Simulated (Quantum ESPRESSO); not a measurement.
# BaTiO3 (Pm-3m): zone-centre phonons

Which modes does BaTiO3 (Pm-3m) have at the zone centre?

Program: Quantum ESPRESSO 7.5. Level of theory: DFT LDA, scalar-relativistic, plane waves, PseudoDojo norm-conserving pseudopotentials. Results are calculated unless marked as measured.

### Step 1. The starting structure

Symmetry: Pm-3m, No. 221, cubic system. The conventional cell has a = 4.006 Å, b = 4.006 Å, c = 4.006 Å, α = 90.00°, β = 90.00°, γ = 90.00°. Nearest to Ba lie 12 O at 2.83 Å. Ti has 6 O at 2.00 Å nearest. Nearest to O lie 2 Ti at 2.00 Å and 4 Ba at 2.83 Å. Farther neighbours and most contacts between anions are not listed.

### Step 2. A probe with smearing

Before anything dear is run, a loose run with smearing shows whether this is a metal and how far the cell is from rest.

Input file probe.in:

```
&CONTROL
  calculation = 'scf'
  prefix      = 'x'
  outdir      = './tmp'
  pseudo_dir  = './pseudo'
  tprnfor     = .true.
  tstress     = .true.
  verbosity   = 'high'
/
&SYSTEM
  ibrav       = 1
  celldm(1)   = 7.57024286
  nat         = 5
  ntyp        = 3
  ecutwfc     = 92.0
  occupations = 'smearing'
  smearing    = 'gaussian'
  degauss     = 0.01
/
&ELECTRONS
  conv_thr         = 1.0d-07
  mixing_beta      = 0.7
  electron_maxstep = 100
/
ATOMIC_SPECIES
 Ba    137.3270  Ba.upf
 Ti     47.8670  Ti.upf
 O      15.9990  O.upf
ATOMIC_POSITIONS crystal
 Ba     0.500000000   0.500000000   0.500000000
 Ti     0.000000000   0.000000000   0.000000000
 O      0.500000000   0.000000000   0.000000000
 O      0.000000000   0.500000000   0.000000000
 O      0.000000000   0.000000000   0.500000000
K_POINTS automatic
 4 4 4 0 0 0
```

Launch:

```sh
$ OMP_NUM_THREADS=1 mpirun -n 4 pw.x -nk 4 -in probe.in > probe.out
```

Log:

```text
[banners, grids, parts of the stress and lines that vanish by symmetry left out]
Program PWSCF v.7.5
     bravais-lattice index     =            1
     lattice parameter (alat)  =       7.5702  a.u.
[...]
kinetic-energy cutoff     =      92.0000  Ry
     charge density cutoff     =     368.0000  Ry
     scf convergence threshold =      1.0E-07
[...]
Exchange-correlation= SLA  PW   NOGX NOGC
                           (   1   4   0   0   0   0   0)
[...]
48 Sym. Ops., with inversion, found
[...]
(     0          1          0      )
                  (     0          0          1      )
[...]
(  0.0000000  1.0000000  0.0000000 )
                  (  0.0000000  0.0000000  1.0000000 )
[...]
(     0         -1          0      )
                  (     0          0          1      )
[...]
( -1.0000000  0.0000000  0.0000000 )
                  (  0.0000000  1.0000000  0.0000000 )
[...]
number of k points=    10  Gaussian smearing, width (Ry)=  0.0100
[...]
End of self-consistent calculation
[...]
the Fermi energy is    10.9081 ev
!    total energy              =    -274.78993825 Ry
[...]
convergence has been achieved in  13 iterations
[...]
atom    1 type  1   force =     0.00000000    0.00000000    0.00000000
     atom    2 type  2   force =     0.00000000    0.00000000    0.00000000
     atom    3 type  3   force =     0.00000000    0.00000000    0.00000000
     atom    4 type  3   force =     0.00000000    0.00000000    0.00000000
     atom    5 type  3   force =     0.00000000    0.00000000    0.00000000
[...]
Total force =     0.000000     Total SCF correction =     0.000000
[...]
total   stress  (Ry/bohr**3)                   (kbar)     P=      -89.26
[...]
XML data file, charge density, pseudopotentials, collected wavefunctions

   JOB DONE.
```

It took 11 s on 4 MPI ranks of Arm Neoverse V1, shared host; 44 s of CPU time.

Numbers from this step:

| Item | Value |
| --- | --- |
| volume per atom | 12.86 Å³ |
| pressure | -8.926 GPa |
| gap on the k-mesh | 1.696 eV |

A gap of 1.7 eV opens on this mesh, so the crystal is taken as an insulator; the start stands at -8.9 GPa.

### Step 3. Relaxation

The relaxation runs at a cutoff a fifth above that of the response, since stress converges more slowly with the basis than frequencies do. Forces and stress are brought to rest with tight thresholds.

Input file relax.in:

```
&CONTROL
  calculation   = 'vc-relax'
  prefix        = 'x'
  outdir        = './tmp'
  pseudo_dir    = './pseudo'
  tprnfor       = .true.
  tstress       = .true.
  forc_conv_thr = 2.0d-05
  etot_conv_thr = 1.0d-07
  nstep         = 40
/
&SYSTEM
  ibrav       = 1
  celldm(1)   = 7.57024286
  nat         = 5
  ntyp        = 3
  ecutwfc     = 110
  occupations = 'fixed'
  nbnd        = 22
/
&ELECTRONS
  conv_thr         = 1.0d-11
  mixing_beta      = 0.7
  electron_maxstep = 100
/
&IONS
/
&CELL
  press_conv_thr = 0.2
/
ATOMIC_SPECIES
 Ba    137.3270  Ba.upf
 Ti     47.8670  Ti.upf
 O      15.9990  O.upf
ATOMIC_POSITIONS crystal
 Ba     0.500000000   0.500000000   0.500000000
 Ti     0.000000000   0.000000000   0.000000000
 O      0.500000000   0.000000000   0.000000000
 O      0.000000000   0.500000000   0.000000000
 O      0.000000000   0.000000000   0.500000000
K_POINTS automatic
 6 6 6 0 0 0
```

Launch:

```sh
$ OMP_NUM_THREADS=1 mpirun -n 4 pw.x -nk 4 -in relax.in > relax.out
```

Log:

```text
[banners, grids, parts of the stress and lines that vanish by symmetry left out]
[banner, memory and clock lines left out]
Program PWSCF v.7.5

[...]
kinetic-energy cutoff     =     110.0000  Ry
     charge density cutoff     =     440.0000  Ry
     scf convergence threshold =      1.0E-11
[...]
energy convergence thresh.=      1.0E-07
     force convergence thresh. =      2.0E-05
     press convergence thresh. =      2.0E-01
     Exchange-correlation= SLA  PW   NOGX NOGC
                           (   1   4   0   0   0   0   0)
[...]
48 Sym. Ops., with inversion, found
[...]
number of k points=    20
[...]
End of self-consistent calculation
[...]
highest occupied, lowest unoccupied level (ev):     9.9832   11.6956
!    total energy              =    -274.79115282 Ry
[...]
convergence has been achieved in  28 iterations
[...]
atom    1 type  1   force =     0.00000000    0.00000000    0.00000000
     atom    2 type  2   force =     0.00000000    0.00000000    0.00000000
     atom    3 type  3   force =     0.00000000    0.00000000    0.00000000
     atom    4 type  3   force =     0.00000000    0.00000000    0.00000000
     atom    5 type  3   force =     0.00000000    0.00000000    0.00000000
     Total force =     0.000000     Total SCF correction =     0.000000
[...]
total   stress  (Ry/bohr**3)                   (kbar)     P=      -89.64
[...]
number of bfgs steps    =   0
[...]
CELL_PARAMETERS (alat=  7.57024286)
[...]
ATOMIC_POSITIONS (crystal)
Ba               0.5000000000        0.5000000000        0.5000000000
Ti               0.0000000000        0.0000000000        0.0000000000
O                0.5000000000        0.0000000000        0.0000000000
O                0.0000000000        0.5000000000        0.0000000000
[...]
New effective cutoffs (rho, wfc):  453.21  113.42
[...]
End of self-consistent calculation
[...]
highest occupied, lowest unoccupied level (ev):    10.6539   12.4558
!    total energy              =    -274.79802723 Ry
[...]
convergence has been achieved in  10 iterations
[...]
atom    1 type  1   force =     0.00000000    0.00000000    0.00000000
     atom    2 type  2   force =     0.00000000    0.00000000    0.00000000
     atom    3 type  3   force =     0.00000000    0.00000000    0.00000000
     atom    4 type  3   force =     0.00000000    0.00000000    0.00000000
     atom    5 type  3   force =     0.00000000    0.00000000    0.00000000
     Total force =     0.000000     Total SCF correction =     0.000000
[...]
total   stress  (Ry/bohr**3)                   (kbar)     P=      -10.50
[...]
number of bfgs steps    =   1
[...]
CELL_PARAMETERS (alat=  7.57024286)
[...]
ATOMIC_POSITIONS (crystal)
[...]
New effective cutoffs (rho, wfc):  455.01  113.87
[...]
End of self-consistent calculation
[...]
highest occupied, lowest unoccupied level (ev):    10.7427   12.5560
!    total energy              =    -274.79810714 Ry
[...]
convergence has been achieved in  13 iterations
[...]
atom    1 type  1   force =     0.00000000    0.00000000    0.00000000
     atom    2 type  2   force =     0.00000000    0.00000000    0.00000000
     atom    3 type  3   force =     0.00000000    0.00000000    0.00000000
     atom    4 type  3   force =     0.00000000    0.00000000    0.00000000
[...]
Total force =     0.000000     Total SCF correction =     0.000000
[...]
total   stress  (Ry/bohr**3)                   (kbar)     P=        1.01
[...]
number of bfgs steps    =   2
[...]
CELL_PARAMETERS (alat=  7.57024286)
[...]
ATOMIC_POSITIONS (crystal)
[...]
New effective cutoffs (rho, wfc):  454.85  113.83
[...]
End of self-consistent calculation
[...]
highest occupied, lowest unoccupied level (ev):    10.7349   12.5473
!    total energy              =    -274.79810786 Ry
[...]
convergence has been achieved in  12 iterations
[...]
Total force =     0.000000     Total SCF correction =     0.000000
[...]
total   stress  (Ry/bohr**3)                   (kbar)     P=       -0.01
[...]
number of bfgs steps    =   3
[...]
small trust_radius: resetting bfgs history
[...]
CELL_PARAMETERS (alat=  7.57024286)
[...]
ATOMIC_POSITIONS (crystal)
[...]
New effective cutoffs (rho, wfc):  454.85  113.83
[...]
End of self-consistent calculation
[...]
highest occupied, lowest unoccupied level (ev):    10.7350   12.5474
!    total energy              =    -274.79810786 Ry
[...]
convergence has been achieved in   4 iterations
[...]
atom    3 type  3   force =     0.00000000    0.00000000    0.00000000
     atom    4 type  3   force =     0.00000000    0.00000000    0.00000000
     atom    5 type  3   force =     0.00000000    0.00000000    0.00000000
     Total force =     0.000000     Total SCF correction =     0.000000
[...]
total   stress  (Ry/bohr**3)                   (kbar)     P=       -0.00
[...]
bfgs converged in   5 scf cycles and   4 bfgs steps
[...]
End of BFGS Geometry Optimization
     Final enthalpy           =    -274.7981078635 Ry
     File ./tmp/x.bfgs deleted, as requested
[...]
CELL_PARAMETERS (alat=  7.57024286)
[...]
ATOMIC_POSITIONS (crystal)
[...]
O                0.0000000000        0.5000000000        0.0000000000
O                0.0000000000        0.0000000000        0.5000000000
[...]
Final scf calculation at the relaxed structure.
[...]
kinetic-energy cutoff     =     110.0000  Ry
     charge density cutoff     =     440.0000  Ry
     scf convergence threshold =      1.0E-13
[...]
press convergence thresh. =      2.0E-01
     Exchange-correlation= SLA  PW   NOGX NOGC
                           (   1   4   0   0   0   0   0)
[...]
48 Sym. Ops., with inversion, found
[...]
number of k points=    20
[...]
End of self-consistent calculation
[...]
highest occupied, lowest unoccupied level (ev):    10.7350   12.5474
!    total energy              =    -274.79810413 Ry
[...]
convergence has been achieved in  44 iterations
[...]
atom    1 type  1   force =     0.00000000    0.00000000    0.00000000
     atom    2 type  2   force =     0.00000000    0.00000000    0.00000000
     atom    3 type  3   force =     0.00000000    0.00000000    0.00000000
     atom    4 type  3   force =     0.00000000    0.00000000    0.00000000
     atom    5 type  3   force =     0.00000000    0.00000000    0.00000000
     Total force =     0.000000     Total SCF correction =     0.000000
[...]
total   stress  (Ry/bohr**3)                   (kbar)     P=       -0.00
[...]
XML data file, charge density, pseudopotentials, collected wavefunctions
```

Elapsed: 3.6 min, on 4 MPI ranks; 15 min of CPU time.

The steps of the relaxation:

| step | energy less that of the first step (eV) | largest force (eV/Å) | pressure (GPa) | volume (Å³) |
| --- | --- | --- | --- | --- |
| 1 | 0.0000 | 0.0000 | -8.96 | 64.29 |
| 2 | -0.0935 | 0.0000 | -1.05 | 61.39 |
| 3 | -0.0946 | 0.0000 | 0.10 | 61.03 |
| 4 | -0.0946 | 0.0000 | 0.00 | 61.06 |
| 5 | -0.0946 | 0.0000 | 0.00 | 61.06 |
| 6 | -0.0946 | 0.0000 | 0.00 | 61.06 |

| conventional cell, symmetrised | before | after | change |
| --- | --- | --- | --- |
| a (Å) | 4.006 | 3.938 | -1.7 % |
| b (Å) | 4.006 | 3.938 | -1.7 % |
| c (Å) | 4.006 | 3.938 | -1.7 % |
| volume (Å³/atom) | 12.86 | 12.21 | -5.0 % |

The relaxed structure:

```
CELL_PARAMETERS angstrom
3.93783 0.00000 0.00000
0.00000 3.93783 0.00000
0.00000 0.00000 3.93783
ATOMIC_POSITIONS crystal
Ba 0.50000 0.50000 0.50000
Ti 0.00000 0.00000 0.00000
O 0.50000 0.00000 0.00000
O 0.00000 0.50000 0.00000
O 0.00000 0.00000 0.50000
```

The last row of the table of steps is pw.x's closing run on a basis chosen anew for the final cell, so its energy can jump.

Numbers from this step:

```
volume per atom   : 12.21 Å³
pressure          : 0 GPa
gap on the k-mesh : 1.812 eV
```

The volume changes by -5.0 % from the cell with which this run began.

### Step 4. Self-consistent run for the response

The response is built on this ground state, so it is converged far tighter than an energy would need. With a gap, occupations are fixed, which also allows the response to an electric field.

Input file scf.in:

```
&CONTROL
  calculation = 'scf'
  prefix      = 'x'
  outdir      = './tmp'
  pseudo_dir  = './pseudo'
  tprnfor     = .true.
  tstress     = .true.
/
&SYSTEM
  ibrav       = 1
  celldm(1)   = 7.4414107
  nat         = 5
  ntyp        = 3
  ecutwfc     = 92.0
  occupations = 'fixed'
  nbnd        = 22
/
&ELECTRONS
  conv_thr         = 1.0d-12
  mixing_beta      = 0.7
  electron_maxstep = 100
/
ATOMIC_SPECIES
 Ba    137.3270  Ba.upf
 Ti     47.8670  Ti.upf
 O      15.9990  O.upf
ATOMIC_POSITIONS crystal
 Ba     0.500000000   0.500000000   0.500000000
 Ti     0.000000000   0.000000000   0.000000000
 O      0.500000000   0.000000000   0.000000000
 O      0.000000000   0.500000000   0.000000000
 O      0.000000000   0.000000000   0.500000000
K_POINTS automatic
 8 8 8 0 0 0
```

Launch:

```sh
$ OMP_NUM_THREADS=1 mpirun -n 4 pw.x -nk 4 -in scf.in > scf.out
```

Log:

```text
[banners, grids, parts of the stress and lines that vanish by symmetry left out]
[banner, memory and clock lines left out]
Program PWSCF v.7.5

[...]
kinetic-energy cutoff     =      92.0000  Ry
     charge density cutoff     =     368.0000  Ry
     scf convergence threshold =      1.0E-12
[...]
Exchange-correlation= SLA  PW   NOGX NOGC
                           (   1   4   0   0   0   0   0)
[...]
48 Sym. Ops., with inversion, found
[...]
number of k points=    35
[...]
c_bands:  1 eigenvalues not converged
[...]
End of self-consistent calculation
[...]
highest occupied, lowest unoccupied level (ev):    10.7348   12.5482
!    total energy              =    -274.79811792 Ry
[...]
convergence has been achieved in  27 iterations
[...]
atom    1 type  1   force =     0.00000000    0.00000000    0.00000000
     atom    2 type  2   force =     0.00000000    0.00000000    0.00000000
     atom    3 type  3   force =     0.00000000    0.00000000    0.00000000
     atom    4 type  3   force =     0.00000000    0.00000000    0.00000000
     atom    5 type  3   force =     0.00000000    0.00000000    0.00000000
     Total force =     0.000000     Total SCF correction =     0.000000
[...]
total   stress  (Ry/bohr**3)                   (kbar)     P=       -0.03
[...]
XML data file, charge density, pseudopotentials, collected wavefunctions
```

Elapsed: 60 s, on 4 MPI ranks; 4 min of CPU time.

Numbers from this step:

```yaml
pressure: -0.003000 GPa
gap_on_the_k_mesh: 1.813 eV
```

The cell stands at -0.0030 GPa, close enough for phonons.

[end of part 1 of 3]

[Host names and launcher messages were left out of these logs when they were recorded.]

[Logs are printed without paths, hosts, clocks, repeated set-up lines and the standing remarks that a program may print on its own settings, such as how far it seeks lower states.]

[Hosts, paths, dates, database ids (printed as entryN), source tags and the programs' standing remarks are cut or masked in the printed files.]
